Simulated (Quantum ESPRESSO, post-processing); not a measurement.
# 1T-CoCl2, 1 layer: cutoff convergence, part 4 of 4

Which setting serves for 1T-CoCl2, 1 layer? The runs below step through one kind of setting.

Quantum ESPRESSO 7.5; plane-wave DFT, PBE, SG15 norm-conserving pseudopotentials.

So far. Step 6 (Self-consistent run: ecutwfc 42 Ry, ecutrho 168 Ry): Counted from each run's own zero (the Fermi level), the vacuum level differs from the first run's by +8 meV.

## 7. Ground state: ecutwfc 33 Ry, ecutrho 132 Ry

c5.in

```
&control
  prefix = 'c5'
  outdir = './out'
  pseudo_dir = './pseudo'
  calculation = 'scf'
  tprnfor = .true.
/
&system
  ibrav = 0
  nat = 3
  ntyp = 2
  ecutwfc = 33
  ecutrho = 132
  occupations = 'smearing'
  smearing = 'fd'
  degauss = 0.004
  assume_isolated = 'esm'
  esm_bc = 'bc1'
  nspin = 2
  starting_magnetization(2) = 0.5
/
&electrons
  conv_thr = 1e-07
  mixing_beta = 0.4
  electron_maxstep = 120
  mixing_mode = 'local-TF'
/
ATOMIC_SPECIES
  Cl  35.4500  Cl_ONCV_PBE-1.2.upf
  Co  58.9332  Co_ONCV_PBE-1.2.upf
CELL_PARAMETERS angstrom
  3.54000000000000 0.00000000000000 0.00000000000000
  -1.77000000000000 3.06572992939691 0.00000000000000
  0.00000000000000 0.00000000000000 18.81875671820065
ATOMIC_POSITIONS crystal
  Cl  0.666666666667 0.333333333333 -0.048322977587
  Co  0.000000000000 0.000000000000 0.000000000000
  Cl  0.333333333333 0.666666666667 0.048322977587
K_POINTS automatic
  12 12 1 0 0 0
```

Run with:

```
$ OMP_NUM_THREADS=1 mpirun -n 4 pw.x -nk 4 -in c5.in > c5.out
```

The log of the run:

```text
[banner, memory and clock lines left out]
Program PWSCF v.7.5 starts
[...]
Message from routine setup:
[...]
number of electrons       =        31.00
     number of Kohn-Sham states=           20
     kinetic-energy cutoff     =      33.0000  Ry
     charge density cutoff     =     132.0000  Ry
[...]
number of k points=    19  Fermi-Dirac smearing, width (Ry)=  0.0040
[...]
Dense  grid:    35315 G-vectors     FFT dimensions: (  25,  25, 135)
[...]
negative rho (up, down):  6.756E-03 2.170E-03
     Starting wfcs are random
[...]
negative rho (up, down):  3.497E-03 2.285E-03
[...]
estimated scf accuracy    <       1.60001584 Ry
     total magnetization       =     3.00 Bohr mag/cell
     absolute magnetization    =     3.16 Bohr mag/cell
[...]
negative rho (up, down):  4.071E-04 4.006E-03
[...]
estimated scf accuracy    <       0.59234835 Ry
     total magnetization       =     3.00 Bohr mag/cell
     absolute magnetization    =     3.01 Bohr mag/cell
[...]
negative rho (up, down):  5.473E-04 5.084E-03
[...]
estimated scf accuracy    <       0.58134168 Ry
     total magnetization       =     1.03 Bohr mag/cell
     absolute magnetization    =     1.18 Bohr mag/cell
[...]
negative rho (up, down):  9.729E-05 2.509E-03
[...]
estimated scf accuracy    <       0.81644151 Ry
     total magnetization       =     1.00 Bohr mag/cell
     absolute magnetization    =     1.14 Bohr mag/cell
[...]
negative rho (up, down):  0.000E+00 1.560E-05
[...]
estimated scf accuracy    <       0.39836642 Ry
     total magnetization       =     1.00 Bohr mag/cell
     absolute magnetization    =     1.14 Bohr mag/cell
[...]
negative rho (up, down):  0.000E+00 4.904E-06
[...]
estimated scf accuracy    <       0.00822198 Ry
     total magnetization       =     1.15 Bohr mag/cell
     absolute magnetization    =     1.21 Bohr mag/cell
[...]
negative rho (up, down):  0.000E+00 4.695E-06
[...]
estimated scf accuracy    <       0.01107748 Ry
     total magnetization       =     1.10 Bohr mag/cell
     absolute magnetization    =     1.15 Bohr mag/cell
[...]
negative rho (up, down):  8.970E-07 4.342E-09
[...]
estimated scf accuracy    <       0.01723286 Ry
     total magnetization       =     1.13 Bohr mag/cell
     absolute magnetization    =     1.17 Bohr mag/cell
[...]
negative rho (up, down):  5.709E-07 0.000E+00
[...]
estimated scf accuracy    <       0.03832103 Ry
     total magnetization       =     1.00 Bohr mag/cell
     absolute magnetization    =     1.03 Bohr mag/cell
[...]
negative rho (up, down):  1.159E-06 2.079E-06
[...]
estimated scf accuracy    <       0.02617851 Ry
     total magnetization       =     1.00 Bohr mag/cell
     absolute magnetization    =     1.03 Bohr mag/cell
[...]
negative rho (up, down):  5.727E-07 1.950E-06
[...]
estimated scf accuracy    <       0.00347988 Ry
     total magnetization       =     1.00 Bohr mag/cell
     absolute magnetization    =     1.03 Bohr mag/cell
[...]
estimated scf accuracy    <       0.00270706 Ry
     total magnetization       =     1.00 Bohr mag/cell
     absolute magnetization    =     1.03 Bohr mag/cell
[...]
estimated scf accuracy    <       0.00605056 Ry
     total magnetization       =     1.06 Bohr mag/cell
     absolute magnetization    =     1.10 Bohr mag/cell
[...]
estimated scf accuracy    <       0.00565630 Ry
     total magnetization       =     1.02 Bohr mag/cell
     absolute magnetization    =     1.05 Bohr mag/cell
[...]
estimated scf accuracy    <       0.00208824 Ry
     total magnetization       =     1.00 Bohr mag/cell
     absolute magnetization    =     1.03 Bohr mag/cell
[...]
estimated scf accuracy    <       0.00007231 Ry
     total magnetization       =     1.00 Bohr mag/cell
     absolute magnetization    =     1.02 Bohr mag/cell
[...]
estimated scf accuracy    <       0.00019502 Ry
     total magnetization       =     1.00 Bohr mag/cell
     absolute magnetization    =     1.02 Bohr mag/cell
[...]
estimated scf accuracy    <       0.00010015 Ry
     total magnetization       =     1.00 Bohr mag/cell
     absolute magnetization    =     1.03 Bohr mag/cell
[...]
estimated scf accuracy    <       0.00012697 Ry
     total magnetization       =     1.00 Bohr mag/cell
     absolute magnetization    =     1.02 Bohr mag/cell
[...]
estimated scf accuracy    <       0.00048913 Ry
     total magnetization       =     1.00 Bohr mag/cell
     absolute magnetization    =     1.03 Bohr mag/cell
[...]
estimated scf accuracy    <       0.00047294 Ry
     total magnetization       =     1.00 Bohr mag/cell
     absolute magnetization    =     1.03 Bohr mag/cell
[...]
estimated scf accuracy    <       0.00026335 Ry
     total magnetization       =     1.00 Bohr mag/cell
     absolute magnetization    =     1.03 Bohr mag/cell
[...]
estimated scf accuracy    <       0.00004523 Ry
     total magnetization       =     1.00 Bohr mag/cell
     absolute magnetization    =     1.03 Bohr mag/cell
[...]
estimated scf accuracy    <       0.00004271 Ry
     total magnetization       =     1.00 Bohr mag/cell
     absolute magnetization    =     1.02 Bohr mag/cell
[...]
estimated scf accuracy    <       0.00001365 Ry
     total magnetization       =     1.00 Bohr mag/cell
     absolute magnetization    =     1.03 Bohr mag/cell
[...]
estimated scf accuracy    <       0.00000368 Ry
     total magnetization       =     1.00 Bohr mag/cell
     absolute magnetization    =     1.03 Bohr mag/cell
[...]
estimated scf accuracy    <       0.00000097 Ry
     total magnetization       =     1.00 Bohr mag/cell
     absolute magnetization    =     1.03 Bohr mag/cell
[...]
estimated scf accuracy    <       0.00000082 Ry
     total magnetization       =     1.00 Bohr mag/cell
     absolute magnetization    =     1.03 Bohr mag/cell
[...]
estimated scf accuracy    <       0.00000089 Ry
     total magnetization       =     1.00 Bohr mag/cell
     absolute magnetization    =     1.03 Bohr mag/cell
[...]
estimated scf accuracy    <       0.00000051 Ry
     total magnetization       =     1.00 Bohr mag/cell
     absolute magnetization    =     1.03 Bohr mag/cell
[...]
estimated scf accuracy    <       0.00000051 Ry
     total magnetization       =     1.00 Bohr mag/cell
     absolute magnetization    =     1.03 Bohr mag/cell
[...]
the Fermi energy is    -5.1493 ev
!    total energy              =    -330.11660485 Ry
     estimated scf accuracy    <       0.00000008 Ry
     smearing contrib. (-TS)   =      -0.00126449 Ry
     internal energy E=F+TS    =    -330.11534036 Ry
[...]
one-electron contribution =     347.68754072 Ry
     hartree contribution      =    -180.30979482 Ry
     xc contribution           =     -39.01432062 Ry
     ewald contribution        =    -458.47876564 Ry
     total magnetization       =     1.00 Bohr mag/cell
     absolute magnetization    =     1.03 Bohr mag/cell
     convergence has been achieved in  32 iterations
[...]
Total force =     0.166185     Total SCF correction =     0.000728
[...]
```

Wall time 48 s (4 MPI ranks of Arm Neoverse V2, shared host); peak memory 0.39 GiB; 3.2 min of CPU time.

Read from the output:

- free energy: -4491.4652 eV
- energy at zero smearing: -4491.4566 eV
- Fermi energy: -5.149 eV
- magnetization: 1 μB
- absolute magnetization: 1.03 μB
- site moments: 0.0647, 0.8053, 0.0647 μB
- vacuum line at the lower end of the cell, over the Fermi level: 5.149 eV
- vacuum line at the upper end of the cell, over the Fermi level: 5.149 eV

The program's own clock; routines nest. Time by routine:

```csv
routine,wall time (s),calls
PWSCF,47.92,1
electrons,47.34,1
c_bands,36.4,32
cegterg,32.69,330
h_psi,25.38,2070
fftw,22.45,52406
vloc_psi,22.42,2070
mix_rho,5.34,32
sum_band,3.61,32
ffts,2.91,3417
v_of_rho,1.77,33
calbec,1.48,2110
h_psi:calbec,1.44,2070
add_vuspsi,1.4,2070
```

Counted from each run's own zero (the Fermi level), the vacuum level differs from the first run's by -8 meV.

## 8. SCF with pw.x: ecutwfc 27 Ry, ecutrho 108 Ry

c6.in is the input of step 7 with these lines changed:

```diff
@@ -1,3 +1,3 @@
 &control
-  prefix = 'c5'
+  prefix = 'c6'
   outdir = './out'
@@ -11,4 +11,4 @@
   ntyp = 2
-  ecutwfc = 33
-  ecutrho = 132
+  ecutwfc = 27
+  ecutrho = 108
   occupations = 'smearing'
```

Run with:

```
$ OMP_NUM_THREADS=1 mpirun -n 4 pw.x -nk 4 -in c6.in > c6.out
```

The log of the run:

```text
[banner, memory and clock lines left out]
Program PWSCF v.7.5 starts
[...]
Message from routine setup:
[...]
number of electrons       =        31.00
     number of Kohn-Sham states=           20
     kinetic-energy cutoff     =      27.0000  Ry
     charge density cutoff     =     108.0000  Ry
[...]
number of k points=    19  Fermi-Dirac smearing, width (Ry)=  0.0040
[...]
Dense  grid:    26025 G-vectors     FFT dimensions: (  24,  24, 120)
[...]
negative rho (up, down):  1.679E-02 5.338E-03
     Starting wfcs are random
[...]
negative rho (up, down):  6.851E-03 1.049E-02
[...]
estimated scf accuracy    <       3.91696589 Ry
     total magnetization       =     3.09 Bohr mag/cell
     absolute magnetization    =     3.39 Bohr mag/cell
[...]
negative rho (up, down):  6.698E-03 1.058E-02
[...]
estimated scf accuracy    <       1.60479562 Ry
     total magnetization       =     2.90 Bohr mag/cell
     absolute magnetization    =     3.01 Bohr mag/cell
[...]
negative rho (up, down):  6.015E-03 1.011E-02
[...]
estimated scf accuracy    <       1.12340634 Ry
     total magnetization       =     1.00 Bohr mag/cell
     absolute magnetization    =     1.02 Bohr mag/cell
[...]
negative rho (up, down):  7.592E-03 1.321E-02
[...]
estimated scf accuracy    <       1.08778674 Ry
     total magnetization       =     1.00 Bohr mag/cell
     absolute magnetization    =     1.02 Bohr mag/cell
[...]
negative rho (up, down):  5.378E-03 9.085E-03
[...]
estimated scf accuracy    <       2.06790768 Ry
     total magnetization       =     0.93 Bohr mag/cell
     absolute magnetization    =     0.95 Bohr mag/cell
[...]
negative rho (up, down):  2.092E-03 3.106E-03
[...]
estimated scf accuracy    <       1.04251724 Ry
     total magnetization       =     1.00 Bohr mag/cell
     absolute magnetization    =     1.03 Bohr mag/cell
[...]
negative rho (up, down):  2.019E-03 2.958E-03
[...]
estimated scf accuracy    <       0.01885541 Ry
     total magnetization       =     1.18 Bohr mag/cell
     absolute magnetization    =     1.22 Bohr mag/cell
[...]
negative rho (up, down):  2.119E-03 2.854E-03
[...]
estimated scf accuracy    <       0.07846640 Ry
     total magnetization       =     1.13 Bohr mag/cell
     absolute magnetization    =     1.19 Bohr mag/cell
[...]
negative rho (up, down):  2.124E-03 2.786E-03
[...]
estimated scf accuracy    <       0.06648321 Ry
     total magnetization       =     1.09 Bohr mag/cell
     absolute magnetization    =     1.15 Bohr mag/cell
[...]
negative rho (up, down):  4.540E-03 9.617E-04
[...]
estimated scf accuracy    <       0.05898355 Ry
     total magnetization       =     1.07 Bohr mag/cell
     absolute magnetization    =     1.13 Bohr mag/cell
[...]
negative rho (up, down):  4.222E-03 1.282E-03
[...]
estimated scf accuracy    <       0.56253194 Ry
     total magnetization       =     0.58 Bohr mag/cell
     absolute magnetization    =     0.62 Bohr mag/cell
[...]
negative rho (up, down):  1.241E-03 2.976E-03
[...]
estimated scf accuracy    <       0.53932666 Ry
     total magnetization       =     0.58 Bohr mag/cell
     absolute magnetization    =     0.62 Bohr mag/cell
[...]
negative rho (up, down):  9.822E-04 3.450E-03
[...]
estimated scf accuracy    <       0.04158195 Ry
     total magnetization       =     1.00 Bohr mag/cell
     absolute magnetization    =     1.02 Bohr mag/cell
[...]
negative rho (up, down):  1.846E-03 2.234E-03
[...]
estimated scf accuracy    <       0.02694329 Ry
     total magnetization       =     1.00 Bohr mag/cell
     absolute magnetization    =     1.03 Bohr mag/cell
[...]
negative rho (up, down):  1.187E-03 2.014E-03
[...]
estimated scf accuracy    <       0.19621041 Ry
     total magnetization       =     0.93 Bohr mag/cell
     absolute magnetization    =     0.94 Bohr mag/cell
[...]
negative rho (up, down):  1.575E-03 1.860E-03
[...]
estimated scf accuracy    <       0.14816049 Ry
     total magnetization       =     1.00 Bohr mag/cell
     absolute magnetization    =     1.02 Bohr mag/cell
[...]
negative rho (up, down):  1.356E-03 1.570E-03
[...]
estimated scf accuracy    <       0.21446829 Ry
     total magnetization       =     0.94 Bohr mag/cell
     absolute magnetization    =     0.96 Bohr mag/cell
[...]
negative rho (up, down):  2.785E-03 3.122E-03
[...]
estimated scf accuracy    <       0.22972030 Ry
     total magnetization       =     0.90 Bohr mag/cell
     absolute magnetization    =     0.92 Bohr mag/cell
[...]
negative rho (up, down):  2.952E-03 2.486E-03
[...]
estimated scf accuracy    <       0.01354723 Ry
     total magnetization       =     1.00 Bohr mag/cell
     absolute magnetization    =     1.09 Bohr mag/cell
[...]
negative rho (up, down):  1.163E-03 4.104E-04
[...]
estimated scf accuracy    <       0.00831092 Ry
     total magnetization       =     1.00 Bohr mag/cell
     absolute magnetization    =     1.07 Bohr mag/cell
[...]
negative rho (up, down):  1.459E-05 7.184E-05
[...]
estimated scf accuracy    <       0.00389622 Ry
     total magnetization       =     1.00 Bohr mag/cell
     absolute magnetization    =     1.03 Bohr mag/cell
[...]
negative rho (up, down):  1.999E-05 5.873E-05
[...]
estimated scf accuracy    <       0.00018763 Ry
     total magnetization       =     1.00 Bohr mag/cell
     absolute magnetization    =     1.01 Bohr mag/cell
[...]
negative rho (up, down):  2.555E-07 6.027E-07
[...]
estimated scf accuracy    <       0.00017186 Ry
     total magnetization       =     1.00 Bohr mag/cell
     absolute magnetization    =     1.01 Bohr mag/cell
[...]
negative rho (up, down):  1.505E-06 1.761E-06
[...]
estimated scf accuracy    <       0.00010072 Ry
     total magnetization       =     1.00 Bohr mag/cell
     absolute magnetization    =     1.02 Bohr mag/cell
[...]
estimated scf accuracy    <       0.00007670 Ry
     total magnetization       =     1.00 Bohr mag/cell
     absolute magnetization    =     1.02 Bohr mag/cell
[...]
estimated scf accuracy    <       0.00001646 Ry
     total magnetization       =     1.00 Bohr mag/cell
     absolute magnetization    =     1.02 Bohr mag/cell
[...]
estimated scf accuracy    <       0.00001834 Ry
     total magnetization       =     1.00 Bohr mag/cell
     absolute magnetization    =     1.02 Bohr mag/cell
[...]
estimated scf accuracy    <       0.00000309 Ry
     total magnetization       =     1.00 Bohr mag/cell
     absolute magnetization    =     1.02 Bohr mag/cell
[...]
estimated scf accuracy    <       0.00000123 Ry
     total magnetization       =     1.00 Bohr mag/cell
     absolute magnetization    =     1.02 Bohr mag/cell
[...]
estimated scf accuracy    <       0.00000027 Ry
     total magnetization       =     1.00 Bohr mag/cell
     absolute magnetization    =     1.02 Bohr mag/cell
[...]
estimated scf accuracy    <       0.00000015 Ry
     total magnetization       =     1.00 Bohr mag/cell
     absolute magnetization    =     1.02 Bohr mag/cell
[...]
estimated scf accuracy    <       0.00000017 Ry
     total magnetization       =     1.00 Bohr mag/cell
     absolute magnetization    =     1.02 Bohr mag/cell
[...]
the Fermi energy is    -5.2709 ev
!    total energy              =    -327.47944093 Ry
     estimated scf accuracy    <       0.00000005 Ry
     smearing contrib. (-TS)   =      -0.00090335 Ry
     internal energy E=F+TS    =    -327.47853757 Ry
[...]
one-electron contribution =     355.70558697 Ry
     hartree contribution      =    -186.39663490 Ry
     xc contribution           =     -38.30872399 Ry
     ewald contribution        =    -458.47876566 Ry
     total magnetization       =     1.00 Bohr mag/cell
     absolute magnetization    =     1.02 Bohr mag/cell
     convergence has been achieved in  33 iterations
[...]
Total force =     0.158868     Total SCF correction =     0.000639
[...]
```

Wall time 42 s (4 MPI ranks); peak memory 0.31 GiB; 2.8 min of CPU time.

This step gave:

| Quantity | Value |
| --- | --- |
| free energy | -4455.5848 eV |
| energy at zero smearing | -4455.5786 eV |
| Fermi energy | -5.271 eV |
| absolute magnetization | 1.02 μB |
| site moments | 0.0766, 0.7679, 0.0766 μB |
| vacuum line at the lower end of the cell, over the Fermi level | 5.270 eV |
| vacuum line at the upper end of the cell, over the Fermi level | 5.270 eV |

The program's own clock; routines nest. Time by routine:

```csv
routine,wall time (s),calls
PWSCF,41.61,1
electrons,41.12,1
c_bands,31.76,33
cegterg,28.76,340
h_psi,23,2092
fftw,20.97,54414
vloc_psi,20.71,2092
mix_rho,4.47,33
sum_band,3.3,33
ffts,2.51,3678
v_of_rho,1.4,34
calbec,1.15,2132
h_psi:calbec,1.12,2092
add_vuspsi,1.08,2092
```

Counted from each run's own zero (the Fermi level), the vacuum level differs from the first run's by +113 meV.

## 9. The series side by side

All levels:

```csv
level,vacuum level over the Fermi level (eV),its change from the first (meV),energy from the first (meV an atom),SCF iterations,wall time (s),peak memory (GiB),CPU time (s)
"ecutwfc 90 Ry, ecutrho 360 Ry",5.157,0,0,27,328,1.24,1312
"ecutwfc 75 Ry, ecutrho 300 Ry",5.157,0.3943,0.796,44,275.9,0.94,1103
"ecutwfc 60 Ry, ecutrho 240 Ry",5.157,-0.5,2.895,25,134.4,0.72,537.2
"ecutwfc 51 Ry, ecutrho 204 Ry",5.157,-0.5,42.23,29,93.19,0.6,372.4
"ecutwfc 42 Ry, ecutrho 168 Ry",5.165,8.448,736.2,26,74.75,0.46,298.6
"ecutwfc 33 Ry, ecutrho 132 Ry",5.149,-7.836,5881,32,48.47,0.39,193.5
"ecutwfc 27 Ry, ecutrho 108 Ry",5.27,113.4,17841,33,42.16,0.31,168.3
```

## 10. What came out

```
vacuum level over the Fermi level, ecutwfc 90 Ry, ecutrho 360 Ry                                                   : 5.157 eV
cheapest step of the main series that, with all steps before it, keeps the vacuum level within 20 meV of the first : ecutwfc 33 Ry, ecutrho 132 Ry: -8 meV, 3.2 min of CPU time against 22 min
setting with the largest shift of the level                                                                        : ecutwfc 27 Ry, ecutrho 108 Ry: +113 meV
```

The cheapest step of the main series that, with all steps before it, keeps the vacuum level within 20 meV of the first is ecutwfc 33 Ry, ecutrho 132 Ry: -8 meV, 3.2 min of CPU time against 22 min. Over the series the energy moves by up to 17841 meV an atom and the vacuum level by up to 113 meV. At the customary cutoff (third row) the total energy is still 2.9 meV an atom off while the level is within 1 meV. The times come from a shared host and are rough. Peak memory is sampled during the run and can miss the peak. The geometry is as built, not relaxed.

[Logs are printed without paths, hosts, clocks, repeated set-up lines and the standing remarks that a program may print on its own settings, such as how far it seeks lower states.]

[Hosts, paths, dates, database ids (printed as entryN), source tags and the programs' standing remarks are cut or masked in the printed files.]

[Maps of the electrostatic potential energy from the unnamed code leave out the sawtooth potential of an applied field or a dipole correction, so their vacuum need not be flat; planar profiles and work functions include it.]
